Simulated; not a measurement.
# La on Au(100): change of the work function, part 2 of 2

How does La on the hollow site change the work function of Au(100) as the layer fills?

Plane-wave DFT, LDA, built-in PAW.

So far, work function, upper face (eV): step 2 (the clean slab) 5.42; step 3 (17 atoms, coverage 0.25 ML, cell 2x2) 2.25; step 4 (18 atoms, coverage 0.5 ML, cell 2x2) 2.94.

### Step 6. The slab at 0.25 ML, atoms frozen

This step: plane-wave DFT, LDA, built-in PAW.

System of this step: La/Au(100). The cell holds 17 atoms: 16 Au and 1 La. Cell: a = 5.770 Å, b = 5.770 Å, c = 26.956 Å, α = 90.0°, β = 90.0°, γ = 90.0°. Vacuum lies along c.

To see where the charge goes, the covered slab, the bare substrate and the adsorbate layer are each run at the same frozen positions and on the same grid.

File input.yaml:

```yaml
crystal:
  lattice:
    - [5.7699913344, 0.0, 0.0]
    - [0.0, 5.7699913344, 0.0]
    - [0.0, 0.0, 26.9558748556]
  atoms:
    - { symbol: Au, position: [0.25, 0.25, 0.3338789799] }
    - { symbol: Au, position: [0.0, 0.0, 0.4095582154] }
    - { symbol: Au, position: [0.25, 0.25, 0.4861309024] }
    - { symbol: Au, position: [-0.0113919403, -0.0113919403, 0.559571467] }
    - { symbol: Au, position: [0.25, 0.75, 0.3338789799] }
    - { symbol: Au, position: [0.0, 0.5, 0.4095582154] }
    - { symbol: Au, position: [0.25, 0.75, 0.4836178746] }
    - { symbol: Au, position: [-0.0113919403, 0.5113919403, 0.559571467] }
    - { symbol: Au, position: [0.75, 0.25, 0.3338789799] }
    - { symbol: Au, position: [0.5, 0.0, 0.4095582154] }
    - { symbol: Au, position: [0.75, 0.25, 0.4836178746] }
    - { symbol: Au, position: [0.5113919403, -0.0113919403, 0.559571467] }
    - { symbol: Au, position: [0.75, 0.75, 0.3338789799] }
    - { symbol: Au, position: [0.5, 0.5, 0.4095582154] }
    - { symbol: Au, position: [0.75, 0.75, 0.4805250919] }
    - { symbol: Au, position: [0.5113919403, 0.5113919403, 0.559571467] }
    - { symbol: La, position: [0.25, 0.25, 0.6280306248] }
kpoints:
  mp_grid: { grid: [5, 5, 1] }
hamiltonian:
  xc: lda
scf:
  occupations: { method: fermi_dirac, width: 0.1 }
  convergence: { dr2_threshold: 1.0e-08 }
efield:
  axis: 3
  dipole_correction: true
  ramp_position: 0.97
  ramp_width: 0.06
output:
  write_potential: true
  write_density: true
  volumetric_format: npy
```

Started as:

```
$ dft run input.yaml --threads 4 --pin off --max-ram 12288MiB --backend cpu --events-out ev --progress --plain --runs-dir out
```

Elapsed: 23 s, on 4 threads of Intel Xeon 6975P-C (Granite Rapids), shared host; peak memory 3.4 GiB.

Numbers from this step:

```yaml
energy_at_zero_smearing: -211910.9569 eV
work_function_upper_face: 2.253 eV
work_function_lower_face: 5.492 eV
dipole_along_the_normal: 0.5959 e·Å
step_between_the_vacuum_levels: -3.239 eV
```

The work function of the upper face is 2.25 eV.

### Step 7. The substrate of the 0.25 ML cell alone

System of this step: La/Au(100), substrate alone, atoms held. The cell holds 16 atoms: 16 Au. Its edges and angles: a = 5.770 Å, b = 5.770 Å, c = 26.956 Å, α = 90.0°, β = 90.0°, γ = 90.0°. Vacuum lies along c.

The second part, atoms unmoved.

input.yaml: that of step 6 with these lines changed.

```diff
@@ -22,3 +22,2 @@
     - { symbol: Au, position: [0.5113919403, 0.5113919403, 0.559571467] }
-    - { symbol: La, position: [0.25, 0.25, 0.6280306248] }
 kpoints:
```

Wall time 23 s (4 threads); peak memory 3.2 GiB; 84 s of CPU time.

Numbers from this step:

| Quantity | Value |
| --- | --- |
| energy at zero smearing | -205833.1617 eV |
| work function, upper face | 5.473 eV |
| dipole along the normal | -0.001263 e·Å |

The work function of the upper face is 5.47 eV.

### Step 8. The adsorbate layer of the 0.25 ML cell alone

System of this step: La/Au(100), adsorbate layer alone, atoms held. The cell holds 1 atom: 1 La. Cell: a = 5.770 Å, b = 5.770 Å, c = 26.956 Å, α = 90.0°, β = 90.0°, γ = 90.0°. Vacuum lies along c.

The third part; a free layer of atoms may carry a moment, so spin is on.

input.yaml, the sections that differ from step 7:

```yaml
crystal:
  lattice:
    - [5.7699913344, 0.0, 0.0]
    - [0.0, 5.7699913344, 0.0]
    - [0.0, 0.0, 26.9558748556]
  atoms:
    - { symbol: La, position: [0.25, 0.25, 0.6280306248], spin: 1.0 }
magnetization:
  spin_polarized: true
# kpoints, hamiltonian, scf, efield, output: as in step 7
```

Wall time 9.6 s (4 threads); peak memory 1.2 GiB; 33 s of CPU time.

Numbers from this step:

| Item | Value |
| --- | --- |
| energy at zero smearing | -6071.6346 eV |
| total moment | 1.229 μB |
| site moments | 1.083 μB |
| work function, upper face | 3.169 eV |
| dipole along the normal | 1.83e-7 e·Å |

Site moment by atom:

```csv
atom,site moment (μB)
La1,1.08
```

The free layer carries a moment of 1.2 μB a cell.

### Step 9. Where the charge went at 0.25 ML

This step: plane-wave DFT, LDA, built-in PAW; density difference on adsorption.

The densities of the parts are taken from that of the whole and averaged over planes; the first moment of what is left gives the step in the potential.

Numbers from this step:

- largest charge moved: 0.01089 e/Å²
- potential step from the moved charge: -3.246 eV

Planar mean, whole system less its parts. Electron density difference against z:

z (Å), electron density difference (e/Å³) and a bar from the least value:
```
      5.0     0.0000 #########
      5.5     0.0000 #########
      6.0     0.0000 #########
      6.5     0.0000 #########
      7.0     0.0000 #########
      7.5     0.0000 #########
      8.0     0.0001 #########
      8.5     0.0000 #########
      9.0     0.0000 #########
      9.5     0.0002 #########
     10.0    -0.0002 ########
     10.5    -0.0001 ########
     11.0     0.0001 #########
     11.5     0.0002 #########
     12.0     0.0001 #########
     12.5    -0.0007 ########
     13.0     0.0021 ###########
     13.5     0.0027 ###########
     14.0    -0.0019 #######
     14.5    -0.0081 
     15.0    -0.0028 ######
     15.5     0.0026 ###########
     16.0     0.0203 ##############################
     16.5     0.0077 #################
     17.0    -0.0067 ##
     17.5    -0.0021 ######
     18.0    -0.0035 #####
     18.5    -0.0048 ###
     19.0    -0.0031 #####
     19.5    -0.0014 #######
     20.0    -0.0005 ########
     20.5    -0.0001 ########
     21.0     0.0000 #########
     21.5     0.0000 #########
     22.0     0.0000 #########
     22.5     0.0000 #########
     23.0     0.0000 #########
     23.5     0.0000 #########
     24.0     0.0000 #########
```

Planar mean, whole system less its parts. The electrons moved below z by z:

```csv
z (Å),electrons moved below z (e/Å²)
5,-9.4e-7
6,-7.2e-6
7,-3.4e-5
8,-1.4e-5
9,2.7e-5
10,8.7e-5
11,4.6e-6
12,1.5e-4
13,4.4e-4
14,0.00188
15,-0.00403
16,0.00343
17,0.00894
18,0.00572
19,0.00148
20,1.2e-4
21,-2.1e-5
22,-1.1e-5
23,-3.3e-6
24,-9.8e-7
```

### Step 10. A changed input

This step: plane-wave DFT, LDA, built-in PAW.

System of this step: La/Au(100). The cell holds 18 atoms: 16 Au and 2 La. Cell: a = 5.770 Å, b = 5.770 Å, c = 26.956 Å, α = 90.0°, β = 90.0°, γ = 90.0°. Vacuum lies along c.

An input spoilt on purpose, to show how the run answers: it repeats the earlier run at 0.5 ML with efield.axis from 3 to 0, and scf.max_iter set to 100.

File input.yaml:

```yaml
crystal:
  lattice:
    - [5.7699913344, 0.0, 0.0]
    - [0.0, 5.7699913344, 0.0]
    - [0.0, 0.0, 26.9558748556]
  atoms:
    - { symbol: Au, position: [0.25, 0.25, 0.3338789799] }
    - { symbol: Au, position: [0.0, 0.0, 0.4095582154] }
    - { symbol: Au, position: [0.25, 0.25, 0.4834131975] }
    - { symbol: Au, position: [0.0, 0.0, 0.556014038] }
    - { symbol: Au, position: [0.25, 0.75, 0.3338789799] }
    - { symbol: Au, position: [0.0, 0.5, 0.4095582154] }
    - { symbol: Au, position: [0.25, 0.75, 0.4834131975] }
    - { symbol: Au, position: [0.0, 0.5, 0.556014038] }
    - { symbol: Au, position: [0.75, 0.25, 0.3338789799] }
    - { symbol: Au, position: [0.5, 0.0, 0.4095582154] }
    - { symbol: Au, position: [0.75, 0.25, 0.4834131975] }
    - { symbol: Au, position: [0.5, 0.0, 0.556014038] }
    - { symbol: Au, position: [0.75, 0.75, 0.3338789799] }
    - { symbol: Au, position: [0.5, 0.5, 0.4095582154] }
    - { symbol: Au, position: [0.75, 0.75, 0.4834131975] }
    - { symbol: Au, position: [0.5, 0.5, 0.556014038] }
    - { symbol: La, position: [0.25, 0.25, 0.6661210201] }
    - { symbol: La, position: [0.75, 0.75, 0.6661210201] }
kpoints:
  mp_grid: { grid: [5, 5, 1] }
hamiltonian:
  xc: lda
scf:
  occupations: { method: fermi_dirac, width: 0.1 }
  convergence: { dr2_threshold: 1.0e-08 }
  max_iter: 100
efield:
  axis: 0
  dipole_correction: true
  ramp_position: 0.97
  ramp_width: 0.06
relax:
  f_tol: 0.02
  max_steps: 60
  constraints: [{ sites: [0, 1, 4, 5, 8, 9, 12, 13] }]
output:
  bader: true
  dos: { projected: true, e_range: [-8, 4] }
  write_potential: true
  write_density: true
  volumetric_format: npy
```

It took 0.02 s on 4 threads; peak memory 0.041 GiB.

The program refused the input before any cycle.

The program's message: “Error: invalid value for `efield.axis`: must be in [1, 3]; got 0”

The fault put into the input: an axis of 0, outside the range 1 to 3.

### Step 11. A changed input: scf.mixing.algorithm = "broyden" and scf.mixing.beta = 0.1

System of this step: Au(100). The cell holds 4 atoms: 4 Au. Its edges and angles: a = 2.885 Å, b = 2.885 Å, c = 24.120 Å, α = 90.0°, β = 90.0°, γ = 90.0°. Vacuum lies along c.

Another changed input: it repeats the earlier run at 0 ML with scf.mixing.algorithm to broyden and scf.mixing.beta to 0.1.

File input.yaml:

```yaml
crystal:
  lattice:
    - [2.8849956672, 0.0, 0.0]
    - [0.0, 2.8849956672, 0.0]
    - [0.0, 0.0, 24.12]
  atoms:
    - { symbol: Au, position: [0.5, 0.5, 0.3731343284] }
    - { symbol: Au, position: [0.0, 0.0, 0.4577114428] }
    - { symbol: Au, position: [0.5, 0.5, 0.5422885572] }
    - { symbol: Au, position: [0.0, 0.0, 0.6268656716] }
kpoints:
  mp_grid: { grid: [10, 10, 1] }
hamiltonian:
  xc: lda
scf:
  occupations: { method: fermi_dirac, width: 0.1 }
  convergence: { dr2_threshold: 1.0e-08 }
  mixing: { algorithm: broyden, beta: 0.1 }
efield:
  axis: 3
  dipole_correction: true
  ramp_position: 0.97
  ramp_width: 0.06
relax:
  f_tol: 0.02
  max_steps: 60
  constraints: [{ sites: [0, 1] }]
output:
  write_potential: true
  write_density: true
  volumetric_format: npy
```

Wall time 9.8 s (4 threads); peak memory 0.58 GiB; 36 s of CPU time.

Relaxation path:

```csv
step,energy less that of the first step (eV),largest force component (eV/Å)
1,0.0000,0.3725
2,-0.0153,0.2700
3,-0.0223,0.0040
```

The run keeps the 8 symmetry operations that it works with, so distortions that break them were not tested.

The atoms that moved most (Å):

```csv
atom,dx,dy,dz,length
Au4,0.000,0.000,-0.132,0.132
Au3,0.000,0.000,-0.049,0.049
```

The relaxed structure:

```xyz
4
Lattice="2.8850 0.0000 0.0000 0.0000 2.8850 0.0000 0.0000 0.0000 24.1200" Properties=species:S:1:pos:R:3
Au    1.4425    1.4425    9.0000
Au    0.0000    0.0000   11.0400
Au    1.4425    1.4425   13.0308
Au    0.0000    0.0000   14.9878
```

This step gave:

```yaml
energy_at_zero_smearing: -51458.3350 eV
work_function_upper_face: 5.420 eV
work_function_lower_face: 5.458 eV
dipole_along_the_normal: 0.001740 e·Å
step_between_the_vacuum_levels: -0.03782 eV
```

```csv
quantity,this run,earlier run,difference
"work function, upper face (eV)",5.420,5.420,-4.8e-6
"work function, lower face (eV)",5.458,5.458,2.4e-5
dipole along the normal (e·Å),0.001740,0.001739,1.3e-6
```

Nothing in the table moves by 0.01 in its unit (for the dipole 0.5 % and 5e-5 e·Å). The run took 40 SCF cycles against 25.

First to last step the energy falls by 0.022 eV; the largest move, 0.13 Å, is that of Au4. Judged within 0.08 Å, the space group went from P4/nmm to P4mm.

### Step 12. Results

```json
{
  "work function of the clean face": "5.42 eV",
  "work function at 0.25 ML": "2.25 eV",
  "work function at 0.5 ML": "2.94 eV",
  "dipole per adsorbate at 0.25 ML, positive end outwards": "2.83 D",
  "step of the potential from the moved charge at 0.25 ML, upper less lower side, atoms held": "-3.25 eV"
}
```

La lowers the work function of Au(100) at the lowest coverage, by 3.17 eV: the adsorbate layer has its positive end outwards. The slab has 4 layers, at the tabulated experimental lattice constant, one starting site was run, and quantum-size effects of a slab this thin can reach one or two tenths of an eV. The main runs have no spin polarisation; a magnetic state could lie lower and would change these results.

[Logs are printed without paths, hosts, clocks, repeated set-up lines and the standing remarks that a program may print on its own settings, such as how far it seeks lower states.]

[Hosts, paths, dates, database ids (printed as entryN), source tags and the programs' standing remarks are cut or masked in the printed files.]

[Maps of the electrostatic potential energy from the program leave out the sawtooth potential of an applied field or a dipole correction, so their vacuum need not be flat; planar profiles and work functions include it.]
